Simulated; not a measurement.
# Honeycomb AlN monolayer in a perpendicular field, part 2 of 3

Wanted: the out-of-plane response of the honeycomb AlN monolayer. A positive field points along +c.

Plane-wave DFT, PBE-D3(BJ), built-in PAW (set soft_1); PAW set soft_1.

So far. Step 2 (Relaxing the slab): The lattice constant a goes from 3.130 to 3.121 Å.

## 3. Single point, field 0

A sawtooth potential applies the field, turning back in the middle of the vacuum. With the dipole correction the typed value is the field outside the slab. The induced dipole is small, so the SCF threshold is tight.

The cell differs from the one that the last finished run ended in (c 31.000 → 18.000 Å).

Input file input.yaml:

```yaml
crystal:
  lattice:
    - [3.1211210065, 0.0, 0.0]
    - [-1.5605605033, 2.7029700799, 0.0]
    - [0.0, 0.0, 18.0]
  atoms:
    - { symbol: "N", position: [0.6666666667, 0.3333333333, 0.5] }
    - { symbol: Al, position: [0.3333333333, 0.6666666667, 0.5] }
kpoints:
  mp_grid: { grid: [18, 18, 1] }
  band_path:
    path: [[0, 0, 0], [0.5, 0, 0], [0.33333333, 0.33333333, 0], [0, 0, 0]]
    npoints: 16
hamiltonian:
  xc: pbe
  dispersion: d3bj
  pseudopotentials: { kind: paw, paw: { folder: soft_1 } }
scf:
  occupations: { method: fermi_dirac, width: 0.02585 }
  convergence: { dr2_threshold: 1.0e-10 }
efield:
  axis: 3
  dipole_correction: true
  ramp_position: 0.97
  ramp_width: 0.06
  amplitude: 0
output:
  dos: { projected: true, e_range: [-6, 5] }
  write_potential: true
  write_density: true
  volumetric_format: npy
  elf: true
```

Run with:

```bash
dft run input.yaml --threads 2 --pin off --max-ram 3072MiB --backend cpu --events-out ev --progress --plain --runs-dir out
```

Numbers of over 12 decimals in the logs are rounded to 6 here.

Log:

```text
[...]
Crystal: 2 atoms, lattice volume = 151.853 Å³
Basis set: ecut = 420 eV, 2941 PW (Γ)
Bands: 8, of which v1, the nominal top of the filled ones, is band 4 counted from 1 (3 counted from 0)
Symmetry: 6 space group operations
k-points: 37 of 324 (time reversal used)
[...]
SCF iter   1: F=—  HF=-927.323272 eV  |F-HF|=—  |Δ(HF+E_count)|=         —  Δρ=7.81e-2  dr2=1.29e1  ethr=3.10e-3  p=0.000 e·Å  D=1.16e-15 V/Å  ΔV_dip=-0.00 eV  dr2_dipole=2.86e-11  V_vac-E_F(+/−)=8.81/8.81 eV  ⟨swp⟩=6.8  Hψ=2937  notcnv=0
efield: sawtooth ramp at fractional position 0.9700 (set: `efield.ramp_position`, or a place that a band, a saddle search or an elastic batch's reference lends), width 0.0600; the density the first Hamiltonian is built on has a dipole p = 0.000 e·Å; the dipole correction subtracts the counter field D = 1.16e-15 V/Å, which shifts the + side's vacuum level by -0.00 eV against the − side's; the planar-averaged density in the ramp window peaks in size at 1.9e-6 e/Å³
[...]
SCF iter   2: F=—  HF=-924.397442 eV  |F-HF|=—  |Δ(HF+E_count)|=    2.93e0  Δρ=5.47e-2  dr2=3.52e0  ethr=3.10e-3  p=0.000 e·Å  D=4.13e-6 V/Å  ΔV_dip=-0.00 eV  dr2_dipole=7.99e-11  V_vac-E_F(+/−)=3.38/3.38 eV  ⟨swp⟩=4.1  Hψ=1277  notcnv=0
[...]
SCF iter  10: F=-923.425075 eV  HF=-923.425075 eV  |F-HF|=5.53e-11  |Δ(HF+E_count)|=   2.37e-9  Δρ=4.05e-7  dr2=9.07e-11  ethr=1.25e-12  p=-0.000 e·Å  D=-1.61e-7 V/Å  ΔV_dip=0.00 eV  dr2_dipole=1.92e-13  V_vac-E_F(+/−)=3.84/3.84 eV  ⟨swp⟩=2.7  Hψ=1488  notcnv=0
SCF 1 converged in 10 iterations: F = -923.425075 eV  dr2 = 9.07e-11
[...]
NSCF: frozen V_eff on 49 k-points
efield: sawtooth ramp at fractional position 0.9700 (kept from the solve that this one continues, or follows in the run), width 0.0600; the density the first Hamiltonian is built on has a dipole p = -0.000 e·Å; the dipole correction subtracts the counter field D = -1.61e-7 V/Å, which shifts the + side's vacuum level by +0.00 eV against the − side's; the planar-averaged density in the ramp window peaks in size at 2.5e-6 e/Å³
WARN: The output density's exchange-correlation potential varies sharply where the density is thin. Do not read a vacuum level from v_tot or v_xc, or from such a field of the output density. On a cell that repeats whose density bears no net charge and no dipole along the vacuum's axis use v_es (v_loc + v_h of the components); under efield.dipole_correction with no amplitude use v_es + v_field, which holds any externa [...]
SCF converged after 10 iterations
Free energy (F): -923.425075 eV
[...]
Internal energy: -923.425075 eV  (E = F + TS)
E sigma→0 (E₀):  -923.425075 eV
Fermi energy:    -2.135057 eV
Dipole field:    D = 0.000001 V/Å  (p = 0.000000 e·Å, saw-weighted, corrected)
Work function:   Φ+ = 3.8403 eV   Φ− = 3.8402 eV
Levels:          The Fermi level and band energies are counted from a zero that moves with the ramp; work functions are not
[...]
--- Band table (eV; the first three rows and the last of 37) ---
[...]
```

Elapsed: 8.2 s, on 2 threads of Arm Neoverse N1, shared host; peak memory 0.4 GiB.

Reading the cycles: dr2 is the Hartree energy of the density residual (eV), the measure of convergence; HF is the Harris–Foulkes estimate of the energy, which meets the free energy F at convergence.

Numbers from this step:

* dipole along the normal: 4.33e-7 e·Å
* gap along the path: 2.920 eV
* smallest direct gap along the path: 3.628 eV
* ionisation energy, upper face: 5.320 eV
* electron affinity, upper face: 2.399 eV
* gap, the smaller of path and mesh: 2.920 eV

Running mean over a fixed 2.7 Å (it still follows the layers) of the planar mean; the ramp of the sawtooth is left out. Electron's electrostatic potential energy less the Fermi level against z:

```
z (Å)  electron's electrostatic potential energy less the Fermi level (eV)
  3.0                                                                 3.84
  3.5                                                                 3.84
  4.0                                                                 3.84
  4.5                                                                 3.84
  5.0                                                                 3.84
  5.5                                                                 3.82
  6.0                                                                 3.78
  6.5                                                                 3.58
  7.0                                                                 2.78
  7.5                                                                0.685
  8.0                                                                -1.78
  8.5                                                                -3.25
  9.0                                                                -3.55
  9.5                                                                -3.25
 10.0                                                                -1.78
 10.5                                                                0.685
 11.0                                                                 2.78
 11.5                                                                 3.58
 12.0                                                                 3.78
 12.5                                                                 3.82
 13.0                                                                 3.84
 13.5                                                                 3.84
 14.0                                                                 3.84
 14.5                                                                 3.84
 15.0                                                                 3.84
```

The density of states has structure finer than the step of the table below, so its rows give means over 0.2 eV, whole bins alone (the curve runs from -6 to 3.43 eV). Peaks (eV: height): -5.64: 1.82, -3.46: 1.84, -3.22: 3.78, -2.99: 4.44, -2.77: 2.22, -2.64: 3.08, -1.78: 4.47.

The density of states by energy, zero at the Fermi level of the run, which the smearing sets inside the gap; means over each step:

energy (eV), density of states (states/eV a cell) and a bar:
```
     -5.8       1.33 ##############
     -5.6       1.54 #################
     -5.4       0.80 #########
     -5.2       0.55 ######
     -5.0       0.51 ######
     -4.8       0.58 ######
     -4.6       0.60 ######
     -4.4       0.63 #######
     -4.2       0.66 #######
     -4.0       0.70 ########
     -3.8       0.88 #########
     -3.6       1.52 ################
     -3.4       1.08 ############
     -3.2       2.04 ######################
     -3.0       2.80 ##############################
     -2.8       1.67 ##################
     -2.6       2.22 ########################
     -2.4       1.89 ####################
     -2.2       1.43 ###############
     -2.0       1.20 #############
     -1.8       2.18 #######################
     -1.6       1.32 ##############
     -1.4       0.07 #
     -1.2       0.00 
     -1.0       0.00 
     -0.8       0.00 
     -0.6       0.00 
     -0.4       0.00 
     -0.2       0.00 
      0.0       0.00 
      0.2       0.00 
      0.4       0.00 
      0.6       0.00 
      0.8       0.00 
      1.0       0.00 
      1.2       0.00 
      1.4       0.02 
      1.6       0.20 ##
      1.8       0.23 ##
      2.0       0.25 ###
      2.2       0.28 ###
      2.4       0.30 ###
      2.6       0.32 ###
      2.8       0.34 ####
      3.0       0.36 ####
      3.2       0.37 ####
```

Layers: AlN from below. The projected DOS per atom by energy from the Fermi level; read off at these points:

```
energy from the Fermi level (eV)  projected DOS per atom (states/eV)
                           -5.96                               0.548
                           -5.69                               0.811
                           -5.60                               0.922
                           -5.42                               0.409
                           -5.24                               0.290
                           -4.97                               0.261
                           -4.70                               0.293
                           -4.43                               0.308
                           -4.16                               0.332
                           -3.98                               0.355
                           -3.71                               0.624
                           -3.53                               0.802
                           -3.44                               0.572
                           -3.17                                1.03
                           -2.99                                1.57
                           -2.90                                1.30
                           -2.63                                1.23
                           -2.45                               0.929
                           -2.18                               0.613
                           -1.91                               0.686
                           -1.82                                1.07
                           -1.64                               0.714
                           -1.37                                   0
                           -1.19                                   0
                           -0.92                                   0
                           -0.65                                   0
                           -0.38                                   0
                           -0.11                                   0
                            0.07                                   0
                            0.34                                   0
                            0.61                                   0
                            0.88                                   0
                            1.15                                   0
                            1.42                             0.00292
                            1.60                              0.0703
                            1.87                              0.0834
                            2.14                              0.0959
                            2.41                               0.104
                            2.68                               0.111
                            2.86                               0.117
                            3.13                               0.122
                            3.40                               0.155
```

The electronic bands at the labelled points (eV, zero at the Fermi level of the run, which the smearing sets inside the gap):

```
  point  band 2  band 3  band 4  band 5  band 6  band 7  band 8
      Γ   -3.74   -2.19   -2.19    1.44    3.41    3.81    4.81
halfway   -4.47   -2.94   -2.58    3.05    4.21    5.13    5.82
      M   -6.31   -2.92   -1.77    3.86    4.69    6.86    8.07
halfway   -6.02   -3.82   -1.65    4.15    5.69    7.10    7.79
      K   -5.30   -5.08   -1.48    4.58    6.64    6.83    7.69
halfway   -4.73   -3.00   -2.70    3.53    4.36    5.57    6.09
      Γ   -3.74   -2.19   -2.19    1.44    3.41    3.81    4.81
```

The electronic bands as a text plot (rows in eV, shown from -6.3 to 4.8 only):

```
    4.6 |+      +        ++++++      +++++++++++++++++   +      +
    4.1 |  +++++++++++++++++   ++++++              +  +++++++++
    3.7 |+++++++     +      +++                     ++    +++++++
    3.2 |+         ++                                 +         +
    2.7 |        ++                                    ++
    2.3 |      ++                                        +++
    1.8 |  ++++                                             +++
    1.3 |++                                                    ++
    0.9 |
    0.4 |
   -0.1 |
   -0.5 |
   -1.0 |
   -1.4 |                         ***********
   -1.9 |                *********           ****
   -2.4 |*********** ****                        ***     ********
   -2.8 |   ***    ************                     *****   *
   -3.3 |      ****            ***               ***   *****
   -3.8 |****** *                 **            *      ***  *****
   -4.2 |        **                 **       ***      *
   -4.7 |          **                 **  ***       **
   -5.1 |            *                  **       ***
   -5.6 |             ***            ***  *******
   -6.1 |                ************
         Γ                   M           K                      Γ
```

ELF in the ca plane at fractional y = 0.333, with atoms of N within 0.2 Å of it. It is the smooth field of the valence electrons, not physical close to the nuclei.

Values, 5 rows by 16 columns, each cell a mean:
```
0.00 0.00 0.00 0.00 0.00 0.02 0.26 0.73 0.77 0.35 0.03 0.00 0.00 0.00 0.00 0.00
0.00 0.00 0.00 0.00 0.00 0.03 0.33 0.66 0.57 0.42 0.05 0.00 0.00 0.00 0.00 0.00
0.00 0.00 0.00 0.00 0.00 0.02 0.26 0.73 0.76 0.35 0.03 0.00 0.00 0.00 0.00 0.00
0.00 0.00 0.00 0.00 0.00 0.01 0.09 0.38 0.41 0.14 0.01 0.00 0.00 0.00 0.00 0.00
0.00 0.00 0.00 0.00 0.00 0.00 0.09 0.37 0.40 0.13 0.01 0.00 0.00 0.00 0.00 0.00
```
Columns run along c (18.0 Å), rows up along a (3.1 Å). Atoms in or near the plane, at fractional coordinates: N at (0.50, 0.67).

Valence density in the ca plane at fractional y = 0.333, with atoms of N within 0.2 Å of it. It is the smooth field of the valence electrons, not physical close to the nuclei.

Values in e/Å³, 5 rows by 16 columns, each cell a mean:
```
0.0 0.0 0.0 0.0 0.0 0.0 0.0 0.7 1.0 0.1 0.0 0.0 0.0 0.0 0.0 0.0
0.0 0.0 0.0 0.0 0.0 0.0 0.0 1.5 2.1 0.1 0.0 0.0 0.0 0.0 0.0 0.0
0.0 0.0 0.0 0.0 0.0 0.0 0.0 0.7 1.0 0.1 0.0 0.0 0.0 0.0 0.0 0.0
0.0 0.0 0.0 0.0 0.0 0.0 0.0 0.2 0.2 0.0 0.0 0.0 0.0 0.0 0.0 0.0
0.0 0.0 0.0 0.0 0.0 0.0 0.0 0.2 0.2 0.0 0.0 0.0 0.0 0.0 0.0 0.0
```
Columns run along c (18.0 Å), rows up along a (3.1 Å). Atoms in or near the plane, at fractional coordinates: N at (0.50, 0.67).

Electrostatic potential energy in the ca plane at fractional y = 0.333, with atoms of N within 0.2 Å of it. With pseudopotentials it is smooth inside the atoms' cores, unlike the true potential.

Values in units of 1e0 eV, 5 rows by 16 columns, each cell a mean:
```
 1.7  1.7  1.7  1.7  1.7  1.7  1.9 -3.8 -6.1  1.8  1.8  1.7  1.7  1.7  1.7  1.7
 1.7  1.7  1.7  1.7  1.7  1.8  2.1 -6.9 -9.5  2.1  1.8  1.7  1.7  1.7  1.7  1.7
 1.7  1.7  1.7  1.7  1.7  1.7  1.9 -4.2 -6.5  1.8  1.8  1.7  1.7  1.7  1.7  1.7
 1.7  1.7  1.7  1.7  1.7  1.7  1.1 -4.8 -6.6  0.7  1.6  1.7  1.7  1.7  1.7  1.7
 1.7  1.7  1.7  1.7  1.7  1.7  1.1 -4.8 -6.5  0.7  1.6  1.7  1.7  1.7  1.7  1.7
```
Columns run along c (18.0 Å; values clipped at the 3rd and 97th percentile), rows up along a (3.1 Å). Atoms in or near the plane, at fractional coordinates: N at (0.50, 0.67).

The gap is 2.92 eV, with the valence edge 5.32 eV and the conduction edge 2.40 eV under the upper vacuum level.

## 4. Single point, field 0.1 V/Å

input.yaml: that of step 3 with these lines changed.

```diff
@@ -23,7 +23,6 @@
   dipole_correction: true
-  ramp_position: 0.97
-  ramp_width: 0.06
-  amplitude: 0
+  ramp_position: 0.9394
+  ramp_width: 0.1211
+  amplitude: 0.1
 output:
-  dos: { projected: true, e_range: [-6, 5] }
   write_potential: true
@@ -31,2 +30 @@
   volumetric_format: npy
-  elf: true
```

Log:

```text
[...]
Crystal: 2 atoms, lattice volume = 151.853 Å³
Basis set: ecut = 420 eV, 2941 PW (Γ)
Bands: 8, of which v1, the nominal top of the filled ones, is band 4 counted from 1 (3 counted from 0)
Symmetry: 6 space group operations
k-points: 37 of 324 (time reversal used)
[...]
SCF converged after 11 iterations
Free energy (F): -923.425711 eV
[...]
Internal energy: -923.425711 eV  (E = F + TS)
E sigma→0 (E₀):  -923.425711 eV
Fermi energy:    -2.137846 eV
Dipole field:    D = 0.015145 V/Å  (p = 0.012709 e·Å, saw-weighted, corrected)
Work function:   not extracted (applied field tilts the vacuum); planar V_es + V_field profile in the machine report
[...]
--- Band table (eV; the first three rows and the last of 37) ---
[...]
```

Run time: 8.2 s. Hardware: 2 threads; peak memory 0.37 GiB.

The dipole is 0.0127 e·Å, and the gap 2.916 eV.

[end of part 2 of 3]

[Logs are printed without paths, hosts, clocks, repeated set-up lines and the standing remarks that a program may print on its own settings, such as how far it seeks lower states.]

[Hosts, paths, dates, database ids (printed as entryN), source tags and the programs' standing remarks are cut or masked in the printed files.]

[Maps of the electrostatic potential energy from the program leave out the sawtooth potential of an applied field or a dipole correction, so their vacuum need not be flat; planar profiles and work functions include it.]
